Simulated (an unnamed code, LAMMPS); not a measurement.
# Aqueous H3O+ and triflate, 4.2 mol of acid per kg of water at 300 K (156 atoms): cost and accuracy of settings, part 3 of 4

Aim: see how far forces, energy, pressure and gap of aqueous H3O+ and triflate, 4.2 mol of acid per kg of water at 300 K (156 atoms) move when the settings change, and what each change costs. A setting counts as converged where the r.m.s. difference of forces stays under 1 % of the r.m.s. force.

unnamed code; Kohn-Sham DFT, PBE+D4, PAW (set soft_2), plane waves.

The cell: 52 O, 3 S, 3 C, 9 F and 89 H. The network of contacts between molecules at the start is that of the classical potential that made the cell. The density was typed from a rule of thumb and may lie off the real one at this temperature. Only the Γ point is sampled in the main run, in a cell whose shortest periodic width is 12 Å.

So far. Step 7 (Functional LDA (no dispersion)): Forces differ from the reference by 234 meV/Å r.m.s., 32 % of their size; the pressure by -1.9 GPa and the gap by -0.28 eV. Step 8 (Functional HSE06+D4): Forces differ from the reference by 408 meV/Å r.m.s., 57 % of their size; the pressure by -2.8 GPa and the gap by +1.9 eV. It took 7 min and 19 cycles; the reference's time can't be set against it, since the two runs asked for unlike analyses.

### 9. K-mesh 2×2×2

Large cells are often run on few k-points; this run checks whether the reference had enough.

This step: Kohn-Sham DFT, PBE+D4, PAW (set soft_2), plane waves (unnamed code).

Contents of input.yaml:

```yaml
crystal:
  lattice:
    - [11.82524, 0.0, 0.0]
    - [0.0, 11.82524, 0.0]
    - [0.0, 0.0, 11.82524]
  atoms:
    [... the 156 atom lines of step 3 ...]
kpoints:
  mp_grid: { grid: [2, 2, 2] }
hamiltonian:
  xc: pbe
  dispersion: d4
scf:
  occupations: { method: fixed }
output:
  forces: true
  stress: true
  populations: true
  dos:
    method: { smearing: { sigma: 0.15 } }
    de: 0.1
    projected: { site_lists: { C: [C], F: [F], H: [H], O: [O], S: [S] } }
  eigenvalues: true
```

The run is started by

```console
dft run input.yaml --threads 8 --pin off --max-ram 15872MiB --backend cpu --events-out ev --progress --plain --runs-dir out
```

Numbers of over 12 decimals in the logs are rounded to 6 here.

What it wrote:

```text
[...]
Crystal: 156 atoms, lattice volume = 1653.598 Å³
Basis set: ecut = 420 eV, 32423 PW (Γ), exchange–correlation on 160×160×160 points (8 copies of the dense FFT grid, shifted against one another)
Bands: 403, of which v1, the nominal top of the filled ones, is band 247 counted from 1 (246 counted from 0)
Symmetry: 1 space group operations
[...]
k-points: 8
[...]
SCF iter   1: F=—  HF=-41661.467994 eV  |F-HF|=—  |Δ(HF+E_count)|=         —  Δρ=4.43e-3  dr2=6.08e-1  ethr=1.77e-3  ⟨swp⟩=4.2  Hψ=12071  notcnv=0  defer=1225
[...]
SCF iter   9: F=—  HF=-41661.168518 eV  |F-HF|=—  |Δ(HF+E_count)|=   2.11e-8  Δρ=3.81e-6  dr2=2.35e-7  ethr=5.95e-10  ⟨swp⟩=2.0  Hψ=3928  notcnv=0  defer=1189
SCF iter  10: F=-41661.168518 eV  HF=-41661.168518 eV  |F-HF|=6.63e-8  |Δ(HF+E_count)|=   2.30e-8  Δρ=2.58e-6  dr2=8.87e-8  ethr=2.02e-11  ⟨swp⟩=16.0  Hψ=23725  notcnv=0
SCF 1 converged in 10 iterations: F = -41661.168518 eV  dr2 = 8.87e-8
[...]
SCF converged after 10 iterations
Free energy (F): -41661.168518 eV
[...]
Internal energy: -41661.168518 eV  (E = F + TS)
E sigma→0 (E₀):  -41661.168518 eV
Fermi energy:    -1.198870 eV
[...]
Σ components = -41661.168518   (vs F -41661.168518, Δ=0.00e0)
--- Forces (eV/Å), atoms counted from 1 ---
  atom   1  O     -1.81596031     0.53885656    -0.59775693
  atom   2  S      3.42792715     0.14431617    -0.51115639
  atom   3  O     -0.29203011    -0.39538826     2.15378888
  atom   4  O     -0.75291878    -0.54889353     0.02718892
[...]
atom 156  H     -0.49066176     0.78961301     0.58259216
  max |Σ_I F_I| component: 1.14e-4 eV/Å
--- Stress (GPa, compression-positive) ---
       -1.808867      -0.170850       0.405171
       -0.170850      -1.049016      -0.738247
        0.405171      -0.738247      -1.189850
  P = ⅓ Tr σ = -1.3492 GPa (-13.492 kbar)
--- Band table (eV; the first three rows and the last of 8) ---
[...]
--- Löwdin populations: 156 sites ---
  site symbol       q [e]
     0      O      6.7120
     1      S      3.6856
     2      O      6.7649
[...]
155      H      0.6012
  spilling = 0.012396 (of n_electrons = 494.000000)
```

The job ended after 3.5 min (8 threads of Arm Neoverse N1, shared host; peak memory 12 GiB).

The program notes that it cut back its work space to fit the memory limit.

Forces differ from the reference by 0.77 meV/Å r.m.s., 0.11 % of their size, well within a tolerance of 1 %; the energy by +0.074 meV/atom. It took 3.5 min and 10 cycles; the reference's time can't be set against it, since the two runs asked for unlike analyses.

### 10. Charge +1 (smearing 0.025 eV, spin polarised)

One electron is taken out with the atoms held, which probes the frontier levels; spin is allowed. Besides, the occupations change to fermi-dirac smearing of 0.025 eV.

input.yaml, the sections that differ from step 9:

```yaml
total_charge: 1
kpoints:
  mp_grid: { grid: [1, 1, 1] }
scf:
  occupations: { method: fermi_dirac, width: 0.025 }
  lower_state_search: "off"
output:
  forces: true
  stress: true
  populations: intrinsic
  dos:
    method: { smearing: { sigma: 0.15 } }
    de: 0.1
    projected: { site_lists: { C: [C], F: [F], H: [H], O: [O], S: [S] } }
  eigenvalues: true
  write_density: true
  write_potential: true
  volumetric_format: npy
magnetization:
  spin_polarized: true
# crystal, hamiltonian: as in step 9
```

What it wrote:

```text
[...]
Crystal: 156 atoms, lattice volume = 1653.598 Å³
Basis set: ecut = 420 eV, 32423 PW (Γ), exchange–correlation on 160×160×160 points (8 copies of the dense FFT grid, shifted against one another)
Bands: 403, of which v1, the nominal top of the filled ones, is band 247 counted from 1 (246 counted from 0)
Symmetry: 1 space group operations
[...]
k-points: 1
[...]
SCF iter   1: F=—  HF=-41732.209176 eV  |F-HF|=—  |Δ(HF+E_count)|=         —  Δρ=6.36e-2 (↑6.36e-2 ↓6.36e-2)  dr2=2.50e2  dr2_m=0.00e0  M=0.000 μB ∫|m|=0.000 μB  β_m=0.30  ethr=3.10e-3  ⟨swp⟩=5.0  Hψ=1681  notcnv=0  defer=83
[...]
spin=Collinear: Resta preconditioning applied to the charge; magnetization (m = ρ↑ − ρ↓) channel mixes plain (no charge-response kernel on spin).
SCF iter   2: F=—  HF=-41670.330556 eV  |F-HF|=—  |Δ(HF+E_count)|=    6.19e1  Δρ=2.93e-2 (↑2.93e-2 ↓2.93e-2)  dr2=4.73e1  dr2_m=0.00e0  M=0.000 μB ∫|m|=0.000 μB  β_m=0.38  ethr=3.10e-3  ⟨swp⟩=3.0  Hψ=718  notcnv=0  defer=152
SCF iter   3: F=—  HF=-41662.709235 eV  |F-HF|=—  |Δ(HF+E_count)|=    7.62e0  Δρ=1.85e-2 (↑1.85e-2 ↓1.85e-2)  dr2=1.66e1  dr2_m=0.00e0  M=0.000 μB ∫|m|=0.000 μB  β_m=0.40  ethr=3.10e-3  ⟨swp⟩=3.0  Hψ=709  notcnv=0  defer=150
[...]
SCF iter  50: F=-41659.443379 eV  HF=-41659.443379 eV  |F-HF|=1.04e-9  |Δ(HF+E_count)|=  6.33e-10  Δρ=3.03e-7 (↑1.60e-7 ↓3.03e-7)  dr2=1.52e-9  dr2_m=5.98e-10  M=0.971 μB ∫|m|=1.045 μB  β_m=0.19  ethr=1.77e-12  ⟨swp⟩=5.5  Hψ=3276  notcnv=0
SCF iter  51: F=-41659.443379 eV  HF=-41659.443379 eV  |F-HF|=3.20e-10  |Δ(HF+E_count)|=  1.46e-11  Δρ=1.74e-7 (↑9.92e-8 ↓1.74e-7)  dr2=5.31e-10  dr2_m=2.31e-10  M=0.971 μB ∫|m|=1.045 μB  ethr=1.00e-12  ⟨swp⟩=4.5  Hψ=2994  notcnv=0
SCF 1 converged in 51 iterations: F = -41659.443379 eV  dr2 = 5.31e-10
[...]
SCF converged after 51 iterations
Magnetization: 0.9714 μB (246.9857 up, 246.0143 down)
Absolute magnetization: 1.0455 μB (∫|ρ↑−ρ↓|, with the PAW one-centre terms)
[...]
Per-site moments (μB) at R_I (Å): [(0.00098718, 0.599321), (-6.30223297475232e-5, 0.594893), (0.000827307, 0.594893), (0.00161537, 0.604146), (-9.064737792890462e-6, 0.556883), [...]
Free energy (F): -41659.443379 eV
[...]
Internal energy: -41659.386078 eV  (E = F + TS)
E sigma→0 (E₀):  -41659.414729 eV
Entropy (-TS):   -0.057301 eV (-0.367 meV/atom)
Fermi energy:    -1.898409 eV
[...]
Σ components = -41659.443379   (vs F -41659.443379, Δ=0.00e0)
--- Forces (eV/Å), atoms counted from 1 ---
  atom   1  O     -1.77729335     0.57489668    -0.68485787
  atom   2  S      3.32574190     0.17029816    -0.32304600
  atom   3  O     -0.27360137    -0.40159363     2.09993680
  atom   4  O     -0.66623441    -0.61573060    -0.11328516
[...]
atom 156  H     -0.48787040     0.84040209     0.56008749
  max |Σ_I F_I| component: 2.60e-5 eV/Å
--- Stress (GPa, compression-positive) ---
       -1.672360      -0.156110       0.398583
       -0.156110      -0.987671      -0.698913
        0.398583      -0.698913      -1.068619
  P = ⅓ Tr σ = -1.2429 GPa (-12.429 kbar)
--- Band table (eV) ---
[...]
--- intrinsic populations: 156 sites ---
  site symbol       q [e]    m [muB]
     0      O      6.8546     0.0013
     1      S      3.7418    -0.0002
     2      O      6.9141     0.0012
[...]
155      H      0.6075    -0.0008
  spilling = 0.000000 (of n_electrons = 493.000000)
```

Wall time 2.1 min (8 threads); peak memory 3.6 GiB; 16 min of CPU time.

The program notes that spin was on with no starting moments.

Keys that differ from the reference: magnetization.spin_polarized = true, scf.lower_state_search = "off", scf.occupations.method = "fermi_dirac", scf.occupations.width = 0.025 and total_charge = 1.

Forces differ from the reference by 70 meV/Å r.m.s., 9.7 % of their size. It took 2.1 min and 51 cycles; the reference's time can't be set against it, since the two runs asked for unlike analyses. The charged cell sits on a uniform background, and 5 levels, counted over both spins, are partly filled, with a moment of 0.97 μB; smearing, self-interaction or a start without moments can each leave the charge so.

Numbers from this run:

| Property | Result |
| --- | --- |
| free energy | -41659.4434 eV |
| free energy per atom | -267.0477 eV/atom |
| SCF cycles | 51 |
| pressure | -1.243 GPa |
| r.m.s. force component | 0.7051 eV/Å |
| longest force | 3.808 eV/Å |
| Fermi energy | -1.898 eV |
| levels partly filled by over 2 per cent | 5 |
| total moment | 0.9714 μB |
| absolute moment | 1.046 μB |

Length of the force by element and coordination:

| element | coordination | atoms | mean length of the force (eV/Å) | spread | least | most |
| --- | --- | --- | --- | --- | --- | --- |
| C | all | 3 | 3.30 | 0.368 | 2.94 | 3.81 |
| F | all | 9 | 1.26 | 0.408 | 0.716 | 2.09 |
| H | all | 89 | 1.04 | 0.390 | 0.133 | 2.96 |
| O | all | 52 | 0.868 | 0.516 | 0.265 | 2.21 |
| O | 1 | 9 | 1.50 | 0.567 | 0.527 | 2.21 |
| O | 2 | 40 | 0.651 | 0.241 | 0.265 | 1.15 |
| O | 3 | 3 | 1.86 | 0.269 | 1.50 | 2.15 |
| S | all | 3 | 2.52 | 0.742 | 1.55 | 3.35 |

Intrinsic-atomic-orbital charges by element and coordination:

| element | coordination | atoms | mean charge (e) | spread | least | most |
| --- | --- | --- | --- | --- | --- | --- |
| C | all | 3 | 0.591 | 0.0161 | 0.570 | 0.609 |
| F | all | 9 | -0.250 | 0.018 | -0.276 | -0.223 |
| H | all | 89 | 0.387 | 0.0161 | 0.362 | 0.434 |
| O | all | 52 | -0.763 | 0.0675 | -0.914 | -0.556 |
| O | 1 | 9 | -0.864 | 0.0207 | -0.914 | -0.843 |
| O | 2 | 40 | -0.755 | 0.0179 | -0.788 | -0.717 |
| O | 3 | 3 | -0.558 | 0.002 | -0.561 | -0.556 |
| S | all | 3 | 2.24 | 0.0179 | 2.21 | 2.26 |

States in the cell by windows of 1 eV, zero at the Fermi level; the larger projections on atomic orbitals stand beside the total:

| from (eV) | to (eV) | total up | total down | O p | H s | F p | O s |
| --- | --- | --- | --- | --- | --- | --- | --- |
| -18 | -17 | 15.8 | 17.2 | 0.8 | 7.2 | 0.0 | 24.7 |
| -17 | -13 | 0.0 | 0.0 | 0.0 | 0.0 | 0.0 | 0.0 |
| -13 | -12 | 3.0 | 3.0 | 0.2 | 0.0 | 1.3 | 0.6 |
| -12 | -11 | 0.0 | 0.0 | 0.0 | 0.0 | 0.0 | 0.0 |
| -11 | -10 | 2.8 | 2.8 | 0.7 | 0.2 | 2.1 | 0.7 |
| -10 | -9 | 0.4 | 0.4 | 0.1 | 0.0 | 0.3 | 0.1 |
| -9 | -8 | 13.4 | 13.4 | 9.4 | 3.0 | 8.6 | 0.7 |
| -8 | -7 | 7.8 | 7.7 | 9.8 | 3.6 | 0.5 | 0.6 |
| -7 | -6 | 26.9 | 26.6 | 36.4 | 14.2 | 0.5 | 0.9 |
| -6 | -5 | 18.3 | 18.6 | 18.8 | 5.3 | 9.4 | 1.3 |
| -5 | -4 | 10.3 | 10.3 | 7.8 | 0.5 | 11.0 | 0.8 |
| -4 | -3 | 22.8 | 22.6 | 27.4 | 2.6 | 11.8 | 2.7 |
| -3 | -2 | 23.0 | 22.7 | 37.6 | 1.9 | 1.6 | 2.8 |
| -2 | -1 | 20.0 | 19.8 | 36.2 | 0.7 | 0.5 | 1.4 |
| -1 | 0 | 36.9 | 35.5 | 71.2 | 0.3 | 0.0 | 0.2 |
| 0 | 1 | 0.5 | 2.6 | 3.1 | 0.0 | 0.0 | 0.0 |
| 1 | 4 | 0.0 | 0.0 | 0.0 | 0.0 | 0.0 | 0.0 |
| 4 | 5 | 1.0 | 1.0 | 0.1 | 1.2 | 0.0 | 0.4 |

Between -26 and -18 eV lie 83 more states.

The levels nearest the highest filled one (over half full), pooled over k-points and spins:

| level less the highest filled one (eV) | occupation |
| --- | --- |
| -0.105 | 0.989 |
| -0.0795 | 0.971 |
| -0.0641 | 0.948 |
| -0.0307 | 0.828 |
| -0.013 | 0.703 |
| 0 | 0.584 |
| 4.78 | 0 |
| 4.79 | 0 |
| 5.31 | 0 |
| 5.31 | 0 |
| 5.46 | 0 |
| 5.46 | 0 |

Spin density in the ab plane at fractional z = 0.223, with atoms of S and C and F and O and H within 0.2 Å of it.

Values in units of 1e-2 e/Å³, 13 rows by 16 columns, each cell a mean:
```
0.0 0.0 0.0 0.0 0.0 0.0 0.0 0.0 0.0 0.0 0.0 0.0 0.0 0.0 0.2 0.3
0.1 0.0 0.0 0.0 0.0 0.0 0.0 0.0 0.0 0.0 0.0 0.0 0.0 0.0 0.4 0.6
0.0 0.0 0.0 0.0 0.0 0.0 0.0 0.0 0.0 0.0 0.0 0.0 0.0 0.0 0.0 0.0
0.0 0.0 0.0 0.0 0.0 0.0 0.0 0.0 0.0 0.0 0.0 0.6 0.7 0.0 0.0 0.0
0.0 0.5 4.2 0.4 0.0 0.0 0.0 0.0 0.0 0.0 0.0 0.1 0.1 0.0 0.0 0.0
0.0 1.0 4.1 0.1 0.0 0.0 0.0 0.0 0.0 0.0 0.0 0.0 0.0 0.0 0.0 0.0
0.0 0.1 0.2 0.0 0.0 0.1 0.0 0.0 0.0 0.0 0.4 2.1 0.3 0.0 0.0 0.0
0.0 0.0 0.0 0.0 0.0 0.0 0.0 0.0 0.0 0.0 0.6 8.9 0.5 0.0 0.0 0.0
0.0 0.0 0.0 0.0 0.0 0.0 0.0 0.0 0.0 0.0 0.2 1.2 0.2 0.0 0.0 0.0
0.0 0.0 0.0 0.0 0.0 0.0 0.0 0.0 0.0 0.0 0.0 0.0 0.0 0.1 0.0 0.0
0.1 0.3 0.0 0.0 0.0 0.0 0.0 0.0 0.0 0.0 0.0 0.5 0.8 0.5 0.1 0.0
0.0 0.0 0.0 0.0 0.0 0.0 0.0 0.0 0.0 0.0 0.0 0.4 0.8 0.0 0.0 0.0
0.0 0.0 0.0 0.0 0.0 0.0 0.0 0.0 0.0 0.0 0.0 0.0 0.0 0.0 0.0 0.0
```
Columns run along a (11.8 Å), rows up along b (11.8 Å). Atoms in or near the plane, at fractional coordinates: S at (0.43, 0.80), C at (0.47, 0.95), F at (0.59, 0.96), O at (0.14, 0.60), O at (0.71, 0.41), H at (0.93, 0.42).

Valence density in the ab plane at fractional z = 0.223, with atoms of S and C and F and O and H within 0.2 Å of it. It is the smooth field of the valence electrons, not physical close to the nuclei.

Ten steps, logarithmic in the rise over the least value, from '0' (0.00 × 1e0 e/Å³) to '9' (9.28 × 1e0 e/Å³), each cell a mean:
```
100000000000135666899620000001222
100001000000135666798520000012332
100112111112245553344200000001222
000122222455455542111000000000010
000011123677654554210000000000000
000000013576655666421122321000000
000011001233334566532345664100000
001233210011112344321346874200000
013677521000000111100135663100000
135798631000000000000012432000000
124566531111100111100001110000000
011223211122212222210111110000000
100000001233322222112356531001222
310000000122211111113578863112454
310000000000000000012468752012455
210000000000000000001245431001233
221000000000000000000011110000011
333210000000000000000001221100001
355421000000000000000002344320001
356421000000000000000012467531001
233310000000000000000002466521001
221100000000000000000001223210011
110000000000012211111000000000011
000000000000124443465310000000111
```
Columns run along a (11.8 Å), rows up along b (11.8 Å). Atoms in or near the plane, at fractional coordinates: S at (0.43, 0.80), C at (0.47, 0.95), F at (0.59, 0.96), O at (0.14, 0.60), O at (0.71, 0.41), H at (0.93, 0.42).

### 11. Spin polarised

Spin is switched on, but no starting moments are typed.

input.yaml, the sections that differ from step 10:

```yaml
scf:
  occupations: { method: fixed }
  lower_state_search: "off"
output:
  forces: true
  stress: true
  populations: intrinsic
  dos:
    method: { smearing: { sigma: 0.08 } }
    de: 0.1
    projected: { site_lists: { C: [C], F: [F], H: [H], O: [O], S: [S] } }
  eigenvalues: true
# crystal, kpoints, hamiltonian, magnetization: as in step 10
# total_charge: removed
```

What it wrote:

```text
[...]
Crystal: 156 atoms, lattice volume = 1653.598 Å³
Basis set: ecut = 420 eV, 32423 PW (Γ), exchange–correlation on 160×160×160 points (8 copies of the dense FFT grid, shifted against one another)
Bands: 403, of which v1, the nominal top of the filled ones, is band 247 counted from 1 (246 counted from 0)
Symmetry: 1 space group operations
[...]
k-points: 1
[...]
SCF iter   1: F=—  HF=-41729.720273 eV  |F-HF|=—  |Δ(HF+E_count)|=         —  Δρ=6.14e-2 (↑6.14e-2 ↓6.14e-2)  dr2=2.26e2  dr2_m=0.00e0  M=0.000 μB ∫|m|=0.000 μB  β_m=0.30  ethr=3.10e-3  ⟨swp⟩=4.0  Hψ=1538  notcnv=0  defer=152
[...]
SCF iter   3: F=—  HF=-41662.160927 eV  |F-HF|=—  |Δ(HF+E_count)|=    1.11e1  Δρ=1.37e-2 (↑1.37e-2 ↓1.37e-2)  dr2=5.55e0  dr2_m=0.00e0  M=0.000 μB ∫|m|=0.000 μB  β_m=0.65  ethr=3.10e-3  ⟨swp⟩=3.0  Hψ=655  notcnv=0  defer=150
[...]
SCF iter  10: F=—  HF=-41661.180066 eV  |F-HF|=—  |Δ(HF+E_count)|=   4.15e-7  Δρ=5.41e-6 (↑5.41e-6 ↓5.41e-6)  dr2=1.43e-6  dr2_m=0.00e0  M=0.000 μB ∫|m|=0.000 μB  β_m=0.61  ethr=2.18e-9  ⟨swp⟩=3.0  Hψ=495  notcnv=0  defer=149
SCF iter  11: F=-41661.180066 eV  HF=-41661.180066 eV  |F-HF|=3.01e-8  |Δ(HF+E_count)|=   1.38e-7  Δρ=1.26e-6 (↑1.26e-6 ↓1.26e-6)  dr2=7.60e-8  dr2_m=0.00e0  M=0.000 μB ∫|m|=0.000 μB  ethr=2.02e-11  ⟨swp⟩=15.0  Hψ=3201  notcnv=0
SCF 1 converged in 11 iterations: F = -41661.180066 eV  dr2 = 7.60e-8
[...]
SCF converged after 11 iterations
Magnetization: 0.0000 μB (247.0000 up, 247.0000 down)
Absolute magnetization: 0.0000 μB (∫|ρ↑−ρ↓|)
[...]
Per-site moments (μB) at R_I (Å): [(0.0, 0.599321), (0.0, 0.594893), (0.0, 0.594893), (0.0, 0.604146), (0.0, 0.556883), (0.0, 0.579834), (0.0, 0.556883), (0.0, 0.559980), [...]
Free energy (F): -41661.180066 eV
[...]
Internal energy: -41661.180066 eV  (E = F + TS)
E sigma→0 (E₀):  -41661.180066 eV
Fermi energy:    -1.198519 eV
[...]
Σ components = -41661.180066   (vs F -41661.180066, Δ=0.00e0)
--- Forces (eV/Å), atoms counted from 1 ---
  atom   1  O     -1.81653842     0.53776091    -0.59671315
  atom   2  S      3.43120231     0.14625227    -0.51202048
  atom   3  O     -0.29301586    -0.39540273     2.15242053
  atom   4  O     -0.75316203    -0.54952271     0.02841061
[...]
atom 156  H     -0.49103208     0.79151065     0.58404556
  max |Σ_I F_I| component: 3.82e-4 eV/Å
--- Stress (GPa, compression-positive) ---
       -1.805646      -0.171208       0.405581
       -0.171208      -1.046537      -0.737549
        0.405581      -0.737549      -1.184647
  P = ⅓ Tr σ = -1.3456 GPa (-13.456 kbar)
--- Band table (eV) ---
[...]
--- intrinsic populations: 156 sites ---
  site symbol       q [e]    m [muB]
     0      O      6.8544     0.0000
     1      S      3.7442     0.0000
     2      O      6.9182     0.0000
[...]
155      H      0.6089     0.0000
  spilling = 0.000000 (of n_electrons = 494.000000)
```

It took 30 s on 8 threads; peak memory 2.5 GiB; 3.7 min of CPU time.

Keys that differ from the reference: magnetization.spin_polarized = true and scf.lower_state_search = "off".

Forces differ from the reference by 0.028 meV/Å r.m.s., 0.0039 % of their size. The run ended on the unpolarised solution; from a start without moments that doesn't show that none is preferred.

The run gave:

```
free energy                                      : -41661.1801 eV
free energy per atom                             : -267.0588 eV/atom
SCF cycles                                       : 11
pressure                                         : -1.346 GPa
r.m.s. force component                           : 0.7197 eV/Å
longest force                                    : 3.767 eV/Å
Fermi energy                                     : -1.199 eV
gap (highest filled to lowest empty level) : 4.022 eV
```

Length of the force by element and coordination:

| element | coordination | atoms | mean length of the force (eV/Å) | spread | least | most |
| --- | --- | --- | --- | --- | --- | --- |
| C | all | 3 | 3.29 | 0.344 | 2.97 | 3.77 |
| F | all | 9 | 1.25 | 0.400 | 0.701 | 2.06 |
| H | all | 89 | 1.09 | 0.375 | 0.232 | 2.95 |
| O | all | 52 | 0.876 | 0.52 | 0.173 | 2.21 |
| O | 1 | 9 | 1.50 | 0.561 | 0.528 | 2.21 |
| O | 2 | 40 | 0.661 | 0.260 | 0.173 | 1.16 |
| O | 3 | 3 | 1.85 | 0.306 | 1.43 | 2.15 |
| S | all | 3 | 2.57 | 0.808 | 1.51 | 3.47 |

Intrinsic-atomic-orbital charges by element and coordination:

| element | coordination | atoms | mean charge (e) | spread | least | most |
| --- | --- | --- | --- | --- | --- | --- |
| C | all | 3 | 0.587 | 0.0163 | 0.566 | 0.606 |
| F | all | 9 | -0.251 | 0.0178 | -0.277 | -0.225 |
| H | all | 89 | 0.384 | 0.0171 | 0.356 | 0.435 |
| O | all | 52 | -0.777 | 0.0681 | -0.918 | -0.561 |
| O | 1 | 9 | -0.865 | 0.0216 | -0.918 | -0.843 |
| O | 2 | 40 | -0.774 | 0.0267 | -0.827 | -0.718 |
| O | 3 | 3 | -0.563 | 0.0012 | -0.564 | -0.561 |
| S | all | 3 | 2.23 | 0.0179 | 2.21 | 2.26 |

States in the cell by windows of 1 eV, zero at the Fermi level; the larger projections on atomic orbitals stand beside the total:

| from (eV) | to (eV) | total up | total down | O p | H s | F p | O s |
| --- | --- | --- | --- | --- | --- | --- | --- |
| -18 | -17 | 3.2 | 3.2 | 0.2 | 1.4 | 0.0 | 4.8 |
| -17 | -14 | 0.0 | 0.0 | 0.0 | 0.0 | 0.0 | 0.0 |
| -14 | -13 | 3.0 | 3.0 | 0.2 | 0.0 | 1.3 | 0.6 |
| -13 | -12 | 0.0 | 0.0 | 0.0 | 0.0 | 0.0 | 0.0 |
| -12 | -11 | 2.4 | 2.4 | 0.6 | 0.1 | 1.8 | 0.6 |
| -11 | -10 | 0.6 | 0.6 | 0.1 | 0.0 | 0.5 | 0.1 |
| -10 | -9 | 11.9 | 11.9 | 7.5 | 2.4 | 8.6 | 0.6 |
| -9 | -8 | 6.1 | 6.1 | 7.4 | 2.5 | 0.6 | 0.6 |
| -8 | -7 | 18.7 | 18.7 | 25.3 | 9.8 | 0.4 | 0.8 |
| -7 | -6 | 25.7 | 25.7 | 30.8 | 10.5 | 6.5 | 1.4 |
| -6 | -5 | 11.6 | 11.6 | 8.6 | 1.4 | 11.9 | 0.7 |
| -5 | -4 | 20.0 | 20.0 | 21.2 | 2.0 | 14.0 | 2.0 |
| -4 | -3 | 20.3 | 20.3 | 33.0 | 2.1 | 1.4 | 2.6 |
| -3 | -2 | 21.9 | 21.9 | 38.2 | 1.3 | 0.6 | 2.3 |
| -2 | -1 | 28.8 | 28.8 | 56.2 | 0.3 | 0.0 | 0.4 |
| -1 | 0 | 14.5 | 14.5 | 28.6 | 0.1 | 0.0 | 0.1 |
| 0 | 1 | 0.4 | 0.4 | 0.8 | 0.0 | 0.0 | 0.0 |
| 1 | 3 | 0.0 | 0.0 | 0.0 | 0.0 | 0.0 | 0.0 |
| 3 | 4 | 0.4 | 0.4 | 0.0 | 0.5 | 0.0 | 0.2 |
| 4 | 5 | 6.8 | 6.8 | 1.9 | 1.8 | 1.3 | 0.9 |

The curve was stored every 0.10 eV, coarse against its broadening of 0.08 eV, so these counts are rough.

With fixed occupations the program's Fermi level is the highest filled level; weight inside the gap is the broadening of levels at its edges.

Between -26 and -18 eV lie 110 more states.

The levels nearest the highest filled one (over half full), pooled over k-points and spins:

| level less the highest filled one (eV) | occupation |
| --- | --- |
| -0.291 | 1 |
| -0.291 | 1 |
| -0.262 | 1 |
| -0.262 | 1 |
| 0 | 1 |
| 0 | 1 |
| 4.02 | 0 |
| 4.02 | 0 |
| 4.42 | 0 |
| 4.42 | 0 |
| 4.58 | 0 |
| 4.58 | 0 |

(Continued in part 4 of 4.)

[Logs are printed without paths, hosts, clocks, repeated set-up lines and the standing remarks that a program may print on its own settings, such as how far it seeks lower states.]

[Hosts, paths, dates, database ids (printed as entryN), source tags and the programs' standing remarks are cut or masked in the printed files.]
